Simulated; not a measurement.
# SiC/NbC: a contact from a semiconductor to a metal, part 2 of 5

Is SiC/NbC a contact for electrons or for holes? The semiconductor is SiC zinc blende(111), undoped, with its far face capped by hydrogen, and the metal is NbC rock salt(111), in direct contact. After relaxation the nearest pair at the metal is Nb–Si at 3.01 Å, at a slant. The common net has a side of 3.097 Å, which strains the semiconductor by +0.0 % and the metal by -2.7 %, against typed lattice constants near PBE's. The first steps treat the bulk crystals alone.

PBE DFT, plane waves, PAW files (the session's first sound run).

So far. Step 2 (The strained electrode, electrode SiC zinc blende(111)): Little changed from the start: no atom moved by 0.005 Å and no cell edge by 0.1 %.

## (4) Relaxing the interfaces

System of this step: SiC/NbC. The cell holds 18 atoms: 8 C, 6 Si, 3 Nb and 1 H. Its edges and angles: a = 3.097 Å, b = 3.097 Å, c = 36.748 Å, α = 90.0°, β = 90.0°, γ = 120.0°. Vacuum lies along c.

The bonds at the contact set its dipole, and with it the barrier heights, so the interface is relaxed first in a short slab. The dipole correction removes the field between the unlike outer faces.

The input, input.yaml:

```yaml
crystal:
  lattice:
    - [3.097, 0.0, 0.0]
    - [-1.5485, 2.6820806755, 0.0]
    - [0.0, 0.0, 36.7479260249]
  atoms:
    - { symbol: C, position: [0.0, 0.0, 0.2176993606] }
    - { symbol: Si, position: [0.33333333, 0.66666667, 0.2349035095] }
    - { symbol: C, position: [0.33333333, 0.66666667, 0.2865159563] }
    - { symbol: Si, position: [0.66666667, 0.33333333, 0.3037201052] }
    - { symbol: C, position: [0.66666667, 0.33333333, 0.3553325519] }
    - { symbol: Si, position: [0.0, 0.0, 0.3725367009] }
    - { symbol: C, position: [0.0, 0.0, 0.4247845474] }
    - { symbol: Si, position: [0.33333333, 0.66666667, 0.4419886963] }
    - { symbol: C, position: [0.33333333, 0.66666667, 0.4936011431] }
    - { symbol: Si, position: [0.66666667, 0.33333333, 0.510805292] }
    - { symbol: C, position: [0.66666667, 0.33333333, 0.5624177387] }
    - { symbol: Si, position: [0.0, 0.0, 0.5796218876] }
    - { symbol: Nb, position: [0.33333333, 0.66666667, 0.63825732] }
    - { symbol: C, position: [0.66666667, 0.33333333, 0.6742681499] }
    - { symbol: Nb, position: [0.0, 0.0, 0.7102789797] }
    - { symbol: C, position: [0.33333333, 0.66666667, 0.7462898095] }
    - { symbol: Nb, position: [0.66666667, 0.33333333, 0.7823006394] }
    - { symbol: H, position: [0.0, 0.0, 0.1877656985] }
kpoints:
  mp_grid: { grid: [8, 8, 1] }
scf:
  occupations: { method: fermi_dirac, width: 0.1 }
  max_iter: 150
hamiltonian:
  xc: pbe
efield:
  axis: 3
  dipole_correction: true
relax:
  f_tol: 0.04
  max_steps: 60
output:
  forces: true
```

Run with:

```
$ dft run input.yaml --threads 4 --pin off --max-ram 12288MiB --backend cpu --events-out ev --progress --plain --runs-dir out
```

Numbers of over 12 decimals in the logs are rounded to 6 here.

The log of the run:

```text
[...]
Crystal: 18 atoms, lattice volume = 305.243 Å³
Basis set: ecut = 420 eV, 5919 PW (Γ), exchange–correlation on 48×48×500 points (8 copies of the dense FFT grid, shifted against one another)
Bands: 66, of which v1, the nominal top of the filled ones, is band 48 counted from 1 (47 counted from 0)
Symmetry: 6 space group operations
[...]
k-points: 10 of 64 (time reversal used)
[...]
SCF iter   1: F=—  HF=-19498.076437 eV  |F-HF|=—  |Δ(HF+E_count)|=         —  Δρ=9.07e-3  dr2=9.55e0  ethr=1.77e-3  p=-0.106 e·Å  D=-6.29e-2 V/Å  ΔV_dip=2.31 eV  dr2_dipole=2.04e0  V_vac-E_F(+/−)=4.73/2.41 eV  ⟨swp⟩=11.1  Hψ=3753  notcnv=0  defer=12
efield: sawtooth ramp at fractional position 0.9350 (placed from the atoms, in the widest stretch of the axis that holds none; the zero of the levels goes with the place), width 0.1000; the density the first Hamiltonian is built on has a dipole p = -0.106 e·Å; the dipole correction subtracts the counter field D = -6.29e-2 V/Å, which shifts the + side's vacuum level by +2.31 eV against the − side's; the planar-averaged density in the ramp window peaks in size at 9.9e-5 e/Å³
[...]
SCF iter   2: F=—  HF=-19498.884125 eV  |F-HF|=—  |Δ(HF+E_count)|=   8.08e-1  Δρ=2.49e-2  dr2=6.59e1  ethr=1.77e-3  p=0.079 e·Å  D=4.66e-2 V/Å  ΔV_dip=-1.71 eV  dr2_dipole=4.83e1  V_vac-E_F(+/−)=4.62/6.34 eV  ⟨swp⟩=4.8  Hψ=1148  notcnv=0  defer=41  recentre
[...]
SCF iter  12: F=-19497.917653 eV  HF=-19497.917671 eV  |F-HF|=1.72e-5  |Δ(HF+E_count)|=   1.07e-5  Δρ=4.58e-5  dr2=2.55e-5  ethr=4.17e-8  p=-0.077 e·Å  D=-4.54e-2 V/Å  ΔV_dip=1.67 eV  dr2_dipole=9.58e-7  V_vac-E_F(+/−)=4.68/3.01 eV  ⟨swp⟩=4.0  Hψ=2444  notcnv=0
WARN: efield: at this solve's end the planar-averaged density reaches 5.33e-5 e/Å³ inside the ramp window [0.9078, 0.0622] (bound 1e-5 e/Å³); the window's nearer edge stands 4.61 Å from this solve's nearest atom along the axis. Its work functions, free energy, forces, stress, dipole, levels and responses can be off, and this figure does not tell by how much. A short vacuum, a low `basis.ecutwfc` or `basis.ecutrho_ratio` and negative occupations (`scf.occupations.method`) can put density there. See the manual's quickstart, § The vacuum guard
SCF 1 converged in 12 iterations: F = -19497.917653 eV  dr2 = 2.55e-5
[...]
relax step   1: F+E_penalty+E_count = -19497.91765336 eV  Δ(F+E_penalty+E_count) = +0.000e0 eV  max|allowed force component| = 2.376e0 eV/Å  Δτ_max = 0.0000 Å  (12 SCF iters, dr2 threshold 4.00e-5 eV, accepted)
[...]
SCF iter   1: F=—  HF=-19498.388044 eV  |F-HF|=—  |Δ(HF+E_count)|=         —  Δρ=1.12e-2  dr2=1.15e0  ethr=1.22e-3  p=-0.077 e·Å  D=-4.54e-2 V/Å  ΔV_dip=1.67 eV  dr2_dipole=4.42e-3  V_vac-E_F(+/−)=4.70/3.03 eV  ⟨swp⟩=1.5  Hψ=2491  notcnv=0  defer=37
efield: sawtooth ramp at fractional position 0.9350 (handed on by an earlier solve), width 0.1000; the density the first Hamiltonian is built on has a dipole p = -0.077 e·Å; the dipole correction subtracts the counter field D = -4.54e-2 V/Å, which shifts the + side's vacuum level by +1.67 eV against the − side's; the planar-averaged density in the ramp window peaks in size at 3.5e-5 e/Å³
[...]
SCF iter   2: F=—  HF=-19498.309286 eV  |F-HF|=—  |Δ(HF+E_count)|=   7.88e-2  Δρ=5.76e-3  dr2=3.76e-1  ethr=1.20e-3  p=-0.115 e·Å  D=-6.79e-2 V/Å  ΔV_dip=2.49 eV  dr2_dipole=7.87e-2  V_vac-E_F(+/−)=4.66/2.16 eV  ⟨swp⟩=4.5  Hψ=1570  notcnv=0  defer=39
[...]
SCF iter   9: F=-19498.253197 eV  HF=-19498.253220 eV  |F-HF|=2.26e-5  |Δ(HF+E_count)|=   3.18e-7  Δρ=3.50e-5  dr2=2.11e-5  ethr=1.04e-7  p=-0.071 e·Å  D=-4.22e-2 V/Å  ΔV_dip=1.55 eV  dr2_dipole=4.58e-6  V_vac-E_F(+/−)=4.65/3.10 eV  ⟨swp⟩=3.6  Hψ=2296  notcnv=0
[...]
SCF 2 converged in 9 iterations: F = -19498.253197 eV  dr2 = 2.11e-5
relax step   2: F+E_penalty+E_count = -19498.25319745 eV  Δ(F+E_penalty+E_count) = -3.355e-1 eV  max|allowed force component| = 7.087e-1 eV/Å  Δτ_max = 0.1947 Å  (9 SCF iters, dr2 threshold 1.00e-4 eV, accepted)
SCF iter   1: F=—  HF=-19498.455133 eV  |F-HF|=—  |Δ(HF+E_count)|=         —  Δρ=1.20e-2  dr2=3.61e0  ethr=3.10e-3  p=-0.071 e·Å  D=-4.22e-2 V/Å  ΔV_dip=1.55 eV  dr2_dipole=5.10e-1  V_vac-E_F(+/−)=4.66/3.11 eV  ⟨swp⟩=4.3  Hψ=1706  notcnv=0  defer=25
[...]
SCF iter   8: F=-19498.305245 eV  HF=-19498.305266 eV  |F-HF|=2.09e-5  |Δ(HF+E_count)|=   7.19e-6  Δρ=6.38e-5  dr2=3.09e-5  ethr=3.27e-8  p=-0.069 e·Å  D=-4.07e-2 V/Å  ΔV_dip=1.50 eV  dr2_dipole=3.57e-6  V_vac-E_F(+/−)=4.66/3.16 eV  ⟨swp⟩=4.0  Hψ=2590  notcnv=0
[...]
SCF 3 converged in 8 iterations: F = -19498.305245 eV  dr2 = 3.09e-5
relax step   3: F+E_penalty+E_count = -19498.30524474 eV  Δ(F+E_penalty+E_count) = -5.205e-2 eV  max|allowed force component| = 2.495e-1 eV/Å  Δτ_max = 0.1504 Å  (8 SCF iters, dr2 threshold 3.14e-5 eV, accepted)
[...]
relax step   4: F+E_penalty+E_count = -19498.30908647 eV  Δ(F+E_penalty+E_count) = -3.842e-3 eV  max|allowed force component| = 1.213e-1 eV/Å  Δτ_max = 0.0273 Å  (7 SCF iters, dr2 threshold 5.53e-6 eV, accepted)
[...]
relax step   5: F+E_penalty+E_count = -19498.30989400 eV  Δ(F+E_penalty+E_count) = -8.075e-4 eV  max|allowed force component| = 7.932e-3 eV/Å  Δτ_max = 0.0092 Å  (6 SCF iters, dr2 threshold 1.82e-6 eV, accepted)
[...]
SCF iter   4: F=-19498.309894 eV  HF=-19498.309894 eV  |F-HF|=3.16e-8  |Δ(HF+E_count)|=  1.13e-10  Δρ=1.99e-6  dr2=4.13e-8  ethr=1.04e-10  p=-0.064 e·Å  D=-3.82e-2 V/Å  ΔV_dip=1.40 eV  dr2_dipole=1.12e-9  V_vac-E_F(+/−)=4.65/3.24 eV  ⟨swp⟩=5.1  Hψ=2264  notcnv=0
[...]
SCF 6 converged in 4 iterations: F = -19498.309894 eV  dr2 = 4.13e-8
relax step   6: F+E_penalty+E_count = -19498.30989435 eV  Δ(F+E_penalty+E_count) = -3.432e-7 eV  max|allowed force component| = 8.016e-3 eV/Å  Δτ_max = 0.0000 Å  (4 SCF iters, accepted)
SCF converged after 4 iterations
Free energy (F): -19498.309894 eV
[...]
Internal energy: -19498.166321 eV  (E = F + TS)
E sigma→0 (E₀):  -19498.238108 eV
Entropy (-TS):   -0.143573 eV (-7.976 meV/atom)
Fermi energy:    6.566031 eV
Dipole field:    D = -0.038262 V/Å  (p = -0.064543 e·Å, saw-weighted, corrected)
Work function:   Φ+ = 4.6478 eV   Φ− = 3.2428 eV
Levels:          The Fermi level and band energies are counted from a zero that moves with the ramp; work functions are not
Vacuum region:   at the solve's end the planar-averaged density reaches 5.71e-5 e/Å³ inside the ramp window [0.9078, 0.0622] (bound 1e-5 e/Å³)
[...]
--- Forces (eV/Å), atoms counted from 1 ---
  atom   1  C     -0.00000000    -0.00000000    -0.00089551
  atom   2  Si     0.00000000     0.00000000     0.00035553
  atom   3  C     -0.00000000    -0.00000000    -0.00158084
  atom   4  Si     0.00000000     0.00000000     0.00037413
  atom   5  C     -0.00000000    -0.00000000    -0.00103571
  atom   6  Si     0.00000000     0.00000000     0.00045351
  atom   7  C     -0.00000000    -0.00000000     0.00099523
  atom   8  Si     0.00000000     0.00000000    -0.00007866
  atom   9  C     -0.00000000    -0.00000000     0.00502071
  atom  10  Si     0.00000000     0.00000000    -0.00585423
  atom  11  C     -0.00000000    -0.00000000    -0.00801253
  atom  12  Si     0.00000000     0.00000000     0.00343587
  atom  13  Nb    -0.00000000    -0.00000000     0.00594436
  atom  14  C      0.00000000     0.00000000    -0.00116869
  atom  15  Nb     0.00000000    -0.00000000    -0.00183707
  atom  16  C     -0.00000000    -0.00000000     0.00271875
  atom  17  Nb     0.00000000     0.00000000    -0.00149430
  atom  18  H      0.00000000     0.00000000     0.00272525
  max |Σ_I F_I| component: 6.58e-5 eV/Å
--- Relaxed structure (6 steps of the walk, 6 accepted, 0 SCFs on fresh bases) ---
  F+E_penalty+E_count = -19498.30989435 eV   max|allowed force component| = 8.016e-3 eV/Å
  atoms:
    - { symbol: C, position: [0, 0, 0.217140] }
    - { symbol: Si, position: [0.333333, 0.666667, 0.233366] }
    - { symbol: C, position: [0.333333, 0.666667, 0.284948] }
    - { symbol: Si, position: [0.666667, 0.333333, 0.302184] }
    - { symbol: C, position: [0.666667, 0.333333, 0.353785] }
    - { symbol: Si, position: [0, 0, 0.370987] }
    - { symbol: C, position: [0, 0, 0.422596] }
    - { symbol: Si, position: [0.333333, 0.666667, 0.439800] }
    - { symbol: C, position: [0.333333, 0.666667, 0.491433] }
    - { symbol: Si, position: [0.666667, 0.333333, 0.508607] }
    - { symbol: C, position: [0.666667, 0.333333, 0.560300] }
    - { symbol: Si, position: [0, 0, 0.579220] }
    - { symbol: Nb, position: [0.333333, 0.666667, 0.644984] }
    - { symbol: C, position: [0.666667, 0.333333, 0.677963] }
    - { symbol: Nb, position: [0, 0, 0.714432] }
    - { symbol: C, position: [0.333333, 0.666667, 0.751296] }
    - { symbol: Nb, position: [0.666667, 0.333333, 0.783007] }
    - { symbol: H, position: [0, 0, 0.187041] }
```

Wall time 29 s (4 threads of Arm Neoverse V1, shared host); peak memory 0.8 GiB.

The steps of the relaxation:

| step | energy less that of the first step (eV) | largest force component (eV/Å) |
| --- | --- | --- |
| 1 | 0.0000 | 2.3764 |
| 2 | -0.3355 | 0.7087 |
| 3 | -0.3876 | 0.2495 |
| 4 | -0.3914 | 0.1213 |
| 5 | -0.3922 | 0.0079 |
| 6 | -0.3922 | 0.0080 |

The run keeps the 6 symmetry operations that it works with, so distortions that break them were not tested.

The atoms that moved most (Å):

| atom | dx | dy | dz | length |
| --- | --- | --- | --- | --- |
| Nb13 | 0.000 | 0.000 | 0.247 | 0.247 |
| C16 | 0.000 | 0.000 | 0.184 | 0.184 |
| Nb15 | 0.000 | 0.000 | 0.153 | 0.153 |
| C14 | 0.000 | 0.000 | 0.136 | 0.136 |
| Si10 | 0.000 | 0.000 | -0.081 | 0.081 |
| Si8 | 0.000 | 0.000 | -0.080 | 0.080 |
| C7 | 0.000 | 0.000 | -0.080 | 0.080 |
| C9 | 0.000 | 0.000 | -0.080 | 0.080 |

Final coordinates:

```cif
data_structure
_symmetry_space_group_name_H-M 'P 1'
_symmetry_Int_Tables_number 1
_cell_length_a 3.0970
_cell_length_b 3.0970
_cell_length_c 36.7479
_cell_angle_alpha 90.000
_cell_angle_beta 90.000
_cell_angle_gamma 120.000
_cell_volume 305.24
loop_
_atom_site_label
_atom_site_type_symbol
_atom_site_fract_x
_atom_site_fract_y
_atom_site_fract_z
_atom_site_occupancy
C1 C 0.00000 0.00000 0.21714 1
Si2 Si 0.33333 0.66667 0.23337 1
C3 C 0.33333 0.66667 0.28495 1
Si4 Si 0.66667 0.33333 0.30218 1
C5 C 0.66667 0.33333 0.35378 1
Si6 Si 0.00000 0.00000 0.37099 1
C7 C 0.00000 0.00000 0.42260 1
Si8 Si 0.33333 0.66667 0.43980 1
C9 C 0.33333 0.66667 0.49143 1
Si10 Si 0.66667 0.33333 0.50861 1
C11 C 0.66667 0.33333 0.56030 1
Si12 Si 0.00000 0.00000 0.57922 1
Nb13 Nb 0.33333 0.66667 0.64498 1
C14 C 0.66667 0.33333 0.67796 1
Nb15 Nb 0.00000 0.00000 0.71443 1
C16 C 0.33333 0.66667 0.75130 1
Nb17 Nb 0.66667 0.33333 0.78301 1
H18 H 0.00000 0.00000 0.18704 1
```

Numbers from this step:

```
free energy  : -19498.3099 eV
Fermi energy : 6.566 eV
```

The largest force component on a free atom ends at 0.0080 eV/Å. At one or more of this run's solves the program warned of density in the dipole ramp over its bound, where dipole, forces and levels can be off.

(Continued in part 3 of 5.)

[Logs are printed without paths, hosts, clocks, repeated set-up lines and the standing remarks that a program may print on its own settings, such as how far it seeks lower states.]

[Hosts, paths, dates, database ids (printed as entryN), source tags and the programs' standing remarks are cut or masked in the printed files.]
